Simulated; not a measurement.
# AlAgMo in the AlB2 type: electron–phonon coupling and resistivity

Wanted: the electron–phonon coupling λ, α²F(ω) and the phonon-limited resistivity of AlAgMo in the AlB2 type, on meshes from cheap to dear.

Method: DFT LDA, scalar-relativistic, plane waves, PAW; PAW set soft_1.

The structure was built from a prototype and need not be the compound's stable phase.

## Step 1: Set-up

The structure is hexagonal, space group P-6m2 (No. 187). The conventional cell has a = 3.786 Å, b = 3.786 Å, c = 3.975 Å, α = 90.00°, β = 90.00°, γ = 120.00°. Mo has 6 Ag at 2.95 Å and 6 Al at 2.95 Å nearest. Al has 3 Ag at 2.19 Å and 6 Mo at 2.95 Å nearest. Nearest to Ag lie 3 Al at 2.19 Å and 6 Mo at 2.95 Å. Farther neighbours are not listed.

As a file:

```cif
data_structure
_symmetry_space_group_name_H-M 'P 1'
_symmetry_Int_Tables_number 1
_cell_length_a 3.7858
_cell_length_b 3.7858
_cell_length_c 3.9751
_cell_angle_alpha 90.000
_cell_angle_beta 90.000
_cell_angle_gamma 120.000
_cell_volume 49.34
loop_
_atom_site_label
_atom_site_type_symbol
_atom_site_fract_x
_atom_site_fract_y
_atom_site_fract_z
_atom_site_occupancy
Mo1 Mo 0.00000 0.00000 0.00000 1
Al2 Al 0.33333 0.66667 0.50000 1
Ag3 Ag 0.66667 0.33333 0.50000 1
```

## Step 2: Quick single point

One cheap point first: pressure, gap and cost.

File input.yaml:

```yaml
crystal:
  lattice:
    - [3.78582, 0.0, 0.0]
    - [-1.89291, 3.27861, 0.0]
    - [0.0, 0.0, 3.97511]
  atoms:
    - { symbol: Mo, position: [0.0, 0.0, 0.0] }
    - { symbol: Al, position: [0.33333333, 0.66666667, 0.5] }
    - { symbol: Ag, position: [0.66666667, 0.33333333, 0.5] }
kpoints:
  mp_grid: { grid: [6, 6, 4] }
hamiltonian:
  xc: lda
  pseudopotentials: { kind: paw, paw: { folder: soft_1 }, xc_functional: pbe }
scf:
  occupations: { method: gaussian, width: 0.1 }
output:
  forces: true
  stress: true
  eigenvalues: true
```

Started as:

```sh
dft run input.yaml --threads 4 --pin off --max-ram 12288MiB --backend cpu --events-out ev --progress --plain --runs-dir out
```

Numbers of over 12 decimals in the logs are rounded to 6 here.

The log of the run:

```text
[the first part of the log is left out]
Entropy (-TS):   -0.014216 eV (-4.739 meV/atom)
Fermi energy:    14.947988 eV
--- Per-component energies (eV) ---
  E_band       = -418.298816
  E_kinetic    = 912.007801
  E_local      = -3737.619839  (includes V_loc(G=0)·N_el)
  E_nonlocal   = 204.703263
  E_hartree    = 1660.095127
  E_xc         = -371.096771
  E_vxc        = -450.294912  (∫ρ·V_xc dr)
  E_paw        = -7368.015222  (= ΣΔE_a)
  E_vpaw       = -667.284096  (= ΣTr[D̂ρ^β])
  E_aug_tail   = 0.000389  (compensation charges beyond the density's cutoff)
  E_ewald      = -4112.509382
  E_core_change = 1.253340  (= ΣΔE_core)
  E_smearing   = -0.014216  (= −TS)
  E_closure    = -0.000000  (closes the sum)
  Σ components = -12811.195510   (vs F -12811.195510, Δ=0.00e0)
--- Forces (eV/Å), atoms counted from 1 ---
  atom   1  Mo     0.00000000    -0.00000000     0.00000000
  atom   2  Al     0.00000000    -0.00000000     0.00000000
  atom   3  Ag     0.00000000     0.00000000     0.00000000
  max |Σ_I F_I| component: 5.09e-17 eV/Å
--- Stress (GPa, compression-positive) ---
       18.241718      -0.000000       0.000000
       -0.000000      18.241718       0.000000
        0.000000       0.000000     -22.852284
  P = ⅓ Tr σ = 4.5437 GPa (45.437 kbar)
--- Band table (eV; the first three rows and the last of 21) ---
  k-point 0: bands = ["-78.6223", "-46.0654", "-42.2906", "-42.2906", "-41.8963", "-20.1953", "-20.1113", "-20.1113", "5.4066", "7.7684", "7.7684", "8.5092", "8.9043", "8.9043", "13.5580", "13.8216", "13.8216", "14.9844", "14.9844", "15.2778", "21.0242", "21.0242"]
  k-point 1: bands = ["-78.6222", "-46.0653", "-42.2906", "-42.2906", "-41.8963", "-20.2075", "-20.1107", "-20.1107", "5.8636", "7.7004", "7.7004", "8.8167", "8.8267", "8.8267", "12.3354", "14.0613", "14.0613", "14.8069", "14.9776", "14.9776", "20.7334", "20.7334"]
  k-point 2: bands = ["-78.6222", "-46.0652", "-42.2905", "-42.2905", "-41.8963", "-20.2196", "-20.1101", "-20.1101", "6.4290", "7.6449", "7.6449", "8.7322", "8.7322", "9.8744", "10.1005", "14.6291", "14.6291", "14.6696", "14.6696", "15.0177", "20.1768", "20.1768"]
  k-point 20: bands = ["-78.6223", "-46.0615", "-42.2937", "-42.2922", "-41.8970", "-20.2097", "-20.1448", "-20.1422", "7.4648", "8.1087", "8.4157", "8.4591", "8.8929", "10.6634", "10.8613", "13.0358", "13.2100", "13.4069", "15.4085", "17.5539", "18.0092", "18.1875"]
```

The job ended after 2 s (4 threads of Arm Neoverse V1, shared host; peak memory 0.41 GiB; 4.5 s of CPU time).

Numbers from this step:

| Item | Value |
| --- | --- |
| pressure | 4.544 GPa |
| volume per atom | 16.45 Å³/atom |
| metallic on mesh | yes |
| gap on the k-mesh | 0 eV |

The start is at 4.5 GPa on this mesh and has no gap.

## Step 3: Relaxing cell and atoms

Lattice constant and positions set the bands and the force constants, so the cell is relaxed first.

input.yaml: that of step 2 with these lines changed.

```diff
@@ -10,3 +10,3 @@
 kpoints:
-  mp_grid: { grid: [6, 6, 4] }
+  mp_grid: { grid: [9, 9, 8] }
 hamiltonian:
@@ -20 +20,6 @@
   eigenvalues: true
+relax:
+  adjacent_minimum: "off"
+  f_tol: 0.005
+  max_steps: 80
+  cell: { stress_tol: 0.05 }
```

The log of the run:

```text
[...]
Crystal: 3 atoms, lattice volume = 49.340 Å³
Basis set: ecut = 420 eV, 985 PW (Γ)
Bands: 22, of which v1, the nominal top of the filled ones, is band 18 counted from 1 (17 counted from 0)
Symmetry: 12 space group operations
[...]
k-points: 60 of 648 (time reversal used)
[...]
SCF iter   1: F=—  HF=-12814.283917 eV  |F-HF|=—  |Δ(HF+E_count)|=         —  Δρ=1.27e-1  dr2=1.25e1  ethr=3.10e-3  ⟨swp⟩=5.2  Hψ=5497  notcnv=0
[...]
SCF iter   9: F=-12811.216567 eV  HF=-12811.216567 eV  |F-HF|=2.01e-8  |Δ(HF+E_count)|=   6.88e-8  Δρ=7.07e-6  dr2=2.79e-8  ethr=2.78e-10  ⟨swp⟩=4.7  Hψ=5048  notcnv=0
SCF 1 converged in 9 iterations: F = -12811.216567 eV  dr2 = 2.79e-8
[...]
relax step   1: F+E_penalty+E_count = -12811.21656662 eV  Δ(F+E_penalty+E_count) = +0.000e0 eV  max|allowed force component| = 8.635e-17 eV/Å  Δτ_max = 0.0000 Å  P = +4.408 GPa  Ω = 49.340 Å³  (9 SCF iters, dr2 threshold 1.00e-7 eV, accepted)
Crystal: 3 atoms, lattice volume = 48.976 Å³
Basis set: ecut = 420 eV, 949 PW (Γ)
[...]
iter 1 solved again at ethr=1.72e-5 eV; its pass at ethr=3.10e-3 eV (dr2=6.21e-3 eV) is discarded
[...]
SCF iter   7: F=-12811.740853 eV  HF=-12811.740853 eV  |F-HF|=2.64e-8  |Δ(HF+E_count)|=   1.26e-7  Δρ=9.28e-6  dr2=5.04e-8  ethr=8.33e-10  ⟨swp⟩=4.0  Hψ=4316  notcnv=0
SCF 2 converged in 7 iterations: F = -12811.740853 eV  dr2 = 5.04e-8
relax step   2: F+E_penalty+E_count = -12811.74085319 eV  Δ(F+E_penalty+E_count) = -5.243e-1 eV  max|allowed force component| = 2.313e-16 eV/Å  Δτ_max = 0.0000 Å  P = +1.907 GPa  Ω = 48.976 Å³  energy of the carried Pulay correction = +3.896e-5 eV  (7 SCF iters, dr2 threshold 3.00e-7 eV, accepted)
Crystal: 3 atoms, lattice volume = 48.264 Å³
[...]
SCF iter   7: F=-12812.140739 eV  HF=-12812.140740 eV  |F-HF|=4.64e-8  |Δ(HF+E_count)|=   1.31e-7  Δρ=1.29e-5  dr2=7.14e-8  ethr=8.33e-10  ⟨swp⟩=4.1  Hψ=4437  notcnv=0
SCF 3 converged in 7 iterations: F = -12812.140739 eV  dr2 = 7.14e-8
relax step   3: F+E_penalty+E_count = -12812.14073947 eV  Δ(F+E_penalty+E_count) = -3.999e-1 eV  max|allowed force component| = 1.326e-16 eV/Å  Δτ_max = 0.0000 Å  P = +1.058 GPa  Ω = 48.264 Å³  energy of the carried Pulay correction = +1.613e-4 eV  (7 SCF iters, dr2 threshold 3.00e-7 eV, accepted)
[... from here on, the SCF cycles and remarks between the steps are left out ...]
relax step   4: F+E_penalty+E_count = -12812.47123498 eV  Δ(F+E_penalty+E_count) = -3.305e-1 eV  max|allowed force component| = 9.560e-17 eV/Å  Δτ_max = 0.0000 Å  P = +0.668 GPa  Ω = 47.494 Å³  energy of the carried Pulay correction = +2.988e-4 eV  (7 SCF iters, dr2 threshold 3.00e-7 eV, accepted)
relax step   5: F+E_penalty+E_count = -12812.73009064 eV  Δ(F+E_penalty+E_count) = -2.589e-1 eV  max|allowed force component| = 7.401e-17 eV/Å  Δτ_max = 0.0000 Å  P = +1.901 GPa  Ω = 46.476 Å³  energy of the carried Pulay correction = +5.014e-4 eV  (6 SCF iters, dr2 threshold 3.00e-7 eV, accepted)
relax step   6: F+E_penalty+E_count = -12813.05397449 eV  Δ(F+E_penalty+E_count) = -3.239e-1 eV  max|allowed force component| = 1.480e-16 eV/Å  Δτ_max = 0.0000 Å  P = +2.895 GPa  Ω = 45.506 Å³  energy of the carried Pulay correction = +6.969e-4 eV  (6 SCF iters, dr2 threshold 3.00e-7 eV, accepted)
relax step   7: F+E_penalty+E_count = -12813.27888497 eV  Δ(F+E_penalty+E_count) = -2.249e-1 eV  max|allowed force component| = 1.419e-16 eV/Å  Δτ_max = 0.0000 Å  P = +4.357 GPa  Ω = 44.664 Å³  energy of the carried Pulay correction = +8.638e-4 eV  (6 SCF iters, dr2 threshold 3.00e-7 eV, accepted)
relax step   8: F+E_penalty+E_count = -12813.28154676 eV  Δ(F+E_penalty+E_count) = -2.662e-3 eV  max|allowed force component| = 6.939e-17 eV/Å  Δτ_max = 0.0000 Å  P = -5.407 GPa  Ω = 46.961 Å³  energy of the carried Pulay correction = +2.785e-4 eV  (6 SCF iters, dr2 threshold 3.00e-7 eV, accepted)
relax step   9: F+E_penalty+E_count = -12813.30580318 eV  Δ(F+E_penalty+E_count) = -2.426e-2 eV  max|allowed force component| = 5.551e-17 eV/Å  Δτ_max = 0.0000 Å  P = +0.823 GPa  Ω = 45.352 Å³  energy of the carried Pulay correction = +6.739e-4 eV  (6 SCF iters, dr2 threshold 3.00e-7 eV, accepted)
relax step  10: F+E_penalty+E_count = -12813.30667115 eV  Δ(F+E_penalty+E_count) = -8.680e-4 eV  max|allowed force component| = 7.247e-17 eV/Å  Δτ_max = 0.0000 Å  P = -0.029 GPa  Ω = 45.569 Å³  energy of the carried Pulay correction = +6.217e-4 eV  (6 SCF iters, dr2 threshold 3.00e-7 eV, accepted)
relax step  11: F+E_penalty+E_count = -12813.30669074 eV  Δ(F+E_penalty+E_count) = -1.958e-5 eV  max|allowed force component| = 4.780e-17 eV/Å  Δτ_max = 0.0000 Å  P = -0.002 GPa  Ω = 45.566 Å³  energy of the carried Pulay correction = +6.231e-4 eV  (6 SCF iters, dr2 threshold 2.04e-8 eV, accepted)
relax step  12: F+E_penalty+E_count = -12813.32366851 eV  Δ(F+E_penalty+E_count) = -1.698e-2 eV  max|allowed force component| = 3.547e-17 eV/Å  Δτ_max = 0.0000 Å  P = +0.639 GPa  Ω = 45.566 Å³  stress off target by 9.49e-1 GPa  SCF on the basis re-selected at this cell (its energy is not comparable with the rows above)  (6 SCF iters)
relax step  13: F+E_penalty+E_count = -12813.32442781 eV  Δ(F+E_penalty+E_count) = -7.593e-4 eV  max|allowed force component| = 1.141e-16 eV/Å  Δτ_max = 0.0000 Å  P = +0.054 GPa  Ω = 45.705 Å³  energy of the carried Pulay correction = -3.622e-5 eV  (6 SCF iters, dr2 threshold 3.00e-7 eV, accepted)
relax step  14: F+E_penalty+E_count = -12813.32443174 eV  Δ(F+E_penalty+E_count) = -3.931e-6 eV  max|allowed force component| = 3.084e-17 eV/Å  Δτ_max = 0.0000 Å  P = +0.001 GPa  Ω = 45.717 Å³  energy of the carried Pulay correction = -3.957e-5 eV  (6 SCF iters, dr2 threshold 1.78e-8 eV, accepted)
[...]
SCF iter   8: F=-12813.324475 eV  HF=-12813.324475 eV  |F-HF|=0.00e0  |Δ(HF+E_count)|=  3.64e-12  Δρ=2.68e-10  dr2=2.59e-17  ethr=1.00e-12  ⟨swp⟩=1.9  Hψ=3090  notcnv=0
SCF 15 converged in 8 iterations: F = -12813.324475 eV  dr2 = 2.59e-17
relax step  15: F+E_penalty+E_count = -12813.32447533 eV  Δ(F+E_penalty+E_count) = -4.359e-5 eV  max|allowed force component| = 2.930e-17 eV/Å  Δτ_max = 0.0000 Å  P = +0.001 GPa  Ω = 45.717 Å³  stress off target by 1.97e-3 GPa  SCF on the basis re-selected at this cell (its energy is not comparable with the rows above)  (8 SCF iters)
[...]
SCF converged after 8 iterations
Free energy (F): -12813.324475 eV
[...]
Internal energy: -12813.304787 eV  (E = F + TS)
E sigma→0 (E₀):  -12813.314631 eV
Entropy (-TS):   -0.019688 eV (-6.563 meV/atom)
Fermi energy:    16.266032 eV
[...]
--- Stress (GPa, compression-positive) ---
        0.001975       0.000000       0.000000
        0.000000       0.001975       0.000000
        0.000000       0.000000      -0.001505
  P = ⅓ Tr σ = 0.0008 GPa (0.008 kbar)
--- Band table (eV; the first three rows and the last of 60) ---
  k-point 0: bands = [... 14 lower, 13.6679, 13.6679, 13.7542, 18.0658, 18.0658, 18.5761, 19.8973, 19.8973]
  k-point 1: bands = [... 14 lower, 14.0979, 14.0979, 14.2841, 17.1362, 17.1362, 18.7479, 21.0035, 21.0035]
  k-point 2: bands = [... 14 lower, 14.9318, 14.9318, 15.4539, 16.0385, 16.0385, 19.1749, 20.6913, 21.9036]
  k-point 59: bands = [... 14 lower, 14.0224, 14.1544, 15.1562, 16.4393, 17.6967, 18.0015, 18.8428, 19.8375]
--- Relaxed structure (13 steps of the walk, 13 accepted, 2 SCFs on fresh bases) ---
  F+E_penalty+E_count = -12813.32447533 eV   max|allowed force component| = 2.930e-17 eV/Å   (the final SCF, on the basis selected at the relaxed cell)
  cell:  # Å, volume = 45.7172 Å³
    - [4.366896, 0, 0.0]
    - [-2.183448, 3.781843, 0.0]
    - [0.0, 0.0, 2.768239]
  atoms:
    - { symbol: Mo, position: [0, 0, 0.0] }
    - { symbol: Al, position: [0.333333, 0.666667, 0.500000] }
    - { symbol: Ag, position: [0.666667, 0.333333, 0.500000] }
```

Wall time 30 s (4 threads); peak memory 0.43 GiB.

The steps of the relaxation:

| step | energy less that of the first step (eV) | largest force component (eV/Å) | pressure (GPa) | volume (Å³) |
| --- | --- | --- | --- | --- |
| 1 | 0.0000 | 0.0000 | 4.41 | 49.34 |
| 2 | -0.5243 | 0.0000 | 1.91 | 48.98 |
| 3 | -0.9242 | 0.0000 | 1.06 | 48.26 |
| 4 | -1.2547 | 0.0000 | 0.67 | 47.49 |
| 5 | -1.5135 | 0.0000 | 1.90 | 46.48 |
| 6 | -1.8374 | 0.0000 | 2.89 | 45.51 |
| 7 | -2.0623 | 0.0000 | 4.36 | 44.66 |
| 8 | -2.0650 | 0.0000 | -5.41 | 46.96 |
| 9 | -2.0892 | 0.0000 | 0.82 | 45.35 |
| 10 | -2.0901 | 0.0000 | -0.03 | 45.57 |
| 11 | -2.0901 | 0.0000 | 0.00 | 45.57 |
| 12* | -2.1071 | 0.0000 | 0.64 | 45.57 |
| 13 | -2.1079 | 0.0000 | 0.05 | 45.70 |
| 14 | -2.1079 | 0.0000 | 0.00 | 45.72 |
| 15* | -2.1079 | 0.0000 | 0.00 | 45.72 |

Relaxation steps marked * repeat the geometry before them on a plane-wave basis chosen anew for their cell, so energy and pressure can jump there.

The run keeps the 12 symmetry operations that it works with, so distortions that break them were not tested.

| cell as run | before | after | change |
| --- | --- | --- | --- |
| a (Å) | 3.786 | 4.367 | +15.3 % |
| b (Å) | 3.786 | 4.367 | +15.3 % |
| c (Å) | 3.975 | 2.768 | -30.4 % |
| volume (Å³/atom) | 16.45 | 15.24 | -7.3 % |

The relaxed structure:

```
Mo Al Ag
1.0
     4.36690    0.00000    0.00000
    -2.18345    3.78184    0.00000
     0.00000    0.00000    2.76824
Mo Al Ag
1 1 1
Direct
  0.00000 0.00000 0.00000
  0.33333 0.66667 0.50000
  0.66667 0.33333 0.50000
```

Numbers from this step:

```
pressure        : 8.15e-4 GPa
volume per atom : 15.24 Å³/atom
```

The largest force is now zero by symmetry and the largest stress component 0.0020 GPa.

## Step 4: Relaxing tightly for phonons

No force is left; the cell is relaxed once more with another smearing and tight thresholds.

input.yaml, the sections that differ from step 3:

```yaml
crystal:
  lattice:
    - [4.3668964047, 0.0, 0.0]
    - [-2.1834482023, 3.7818432222, 0.0]
    - [0.0, 0.0, 2.7682390928]
  atoms:
    - { symbol: Mo, position: [0.0, 0.0, 0.0] }
    - { symbol: Al, position: [0.3333333333, 0.6666666667, 0.5] }
    - { symbol: Ag, position: [0.6666666667, 0.3333333333, 0.5] }
kpoints:
  mp_grid: { grid: [9, 9, 9] }
scf:
  occupations: { method: methfessel_paxton, width: 0.2 }
relax:
  adjacent_minimum: "off"
  f_tol: 0.001
  max_steps: 60
  cell: { stress_tol: 0.01 }
# hamiltonian, output: as in step 3
```

The log of the run:

```text
[the first part of the log is left out]
  E_paw        = -7367.075774  (= ΣΔE_a)
  E_vpaw       = -665.923445  (= ΣTr[D̂ρ^β])
  E_aug_tail   = 0.000383  (compensation charges beyond the density's cutoff)
  E_ewald      = -4169.321826
  E_core_change = 1.253340  (= ΣΔE_core)
  E_smearing   = -0.004160  (= −TS)
  E_closure    = 0.000000  (closes the sum)
  Σ components = -12813.318189   (vs F -12813.318189, Δ=0.00e0)
[...]
--- Stress (GPa, compression-positive) ---
        0.000120       0.000000       0.000000
        0.000000       0.000120       0.000000
        0.000000      -0.000000       0.000573
  P = ⅓ Tr σ = 0.0003 GPa (0.003 kbar)
--- Band table (eV; the first three rows and the last of 60) ---
[...]
--- Relaxed structure (4 steps of the walk, 4 accepted, 1 SCFs on fresh bases) ---
[...]
cell:  # Å, volume = 45.6798 Å³
    - [4.369996, -2.8888190817523016e-11, -1.2338875190886987e-19]
    - [-2.184998, 3.784528, 0]
    - [0, 0, 2.762047]
  atoms:
    - { symbol: Mo, position: [0, 0, 0] }
    - { symbol: Al, position: [0.333333, 0.666667, 0.5] }
    - { symbol: Ag, position: [0.666667, 0.333333, 0.5] }
```

The job ended after 9.6 s (4 threads; peak memory 0.43 GiB; 36 s of CPU time).

Step by step:

| step | energy less that of the first step (eV) | largest force component (eV/Å) | pressure (GPa) | volume (Å³) |
| --- | --- | --- | --- | --- |
| 1 | 0.0000 | 0.0000 | -0.13 | 45.72 |
| 2 | -0.0001 | 0.0000 | 0.19 | 45.63 |
| 3 | -0.0001 | 0.0000 | -0.04 | 45.69 |
| 4 | -0.0001 | 0.0000 | 0.00 | 45.68 |
| 5 | -0.0001 | 0.0000 | 0.00 | 45.68 |

The log counts 1 steps on a newly chosen plane-wave basis, not all of them marked here; energy and pressure can jump at such steps.

| conventional cell, symmetrised | before | after | change |
| --- | --- | --- | --- |
| a (Å) | 4.367 | 4.370 | +0.1 % |
| b (Å) | 4.367 | 4.370 | +0.1 % |
| c (Å) | 2.768 | 2.762 | -0.2 % |
| volume (Å³/atom) | 15.24 | 15.23 | -0.1 % |

Final coordinates:

```xyz
3
Lattice="4.3700 0.0000 0.0000 -2.1850 3.7845 0.0000 0.0000 0.0000 2.7620" Properties=species:S:1:pos:R:3 pbc="T T T"
Mo    0.0000    0.0000    0.0000
Al    0.0000    2.5230    1.3810
Ag    2.1850    1.2615    1.3810
```

Numbers from this step:

| Property | Result |
| --- | --- |
| pressure | 2.71e-4 GPa |
| volume per atom | 15.23 Å³/atom |

The largest force is now zero by symmetry and the largest stress component 5.7e-4 GPa, small enough for phonons.

[end of part 1 of 4]

[Logs are printed without paths, hosts, clocks, repeated set-up lines and the standing remarks that a program may print on its own settings, such as how far it seeks lower states.]

[Hosts, paths, dates, database ids (printed as entryN), source tags and the programs' standing remarks are cut or masked in the printed files.]
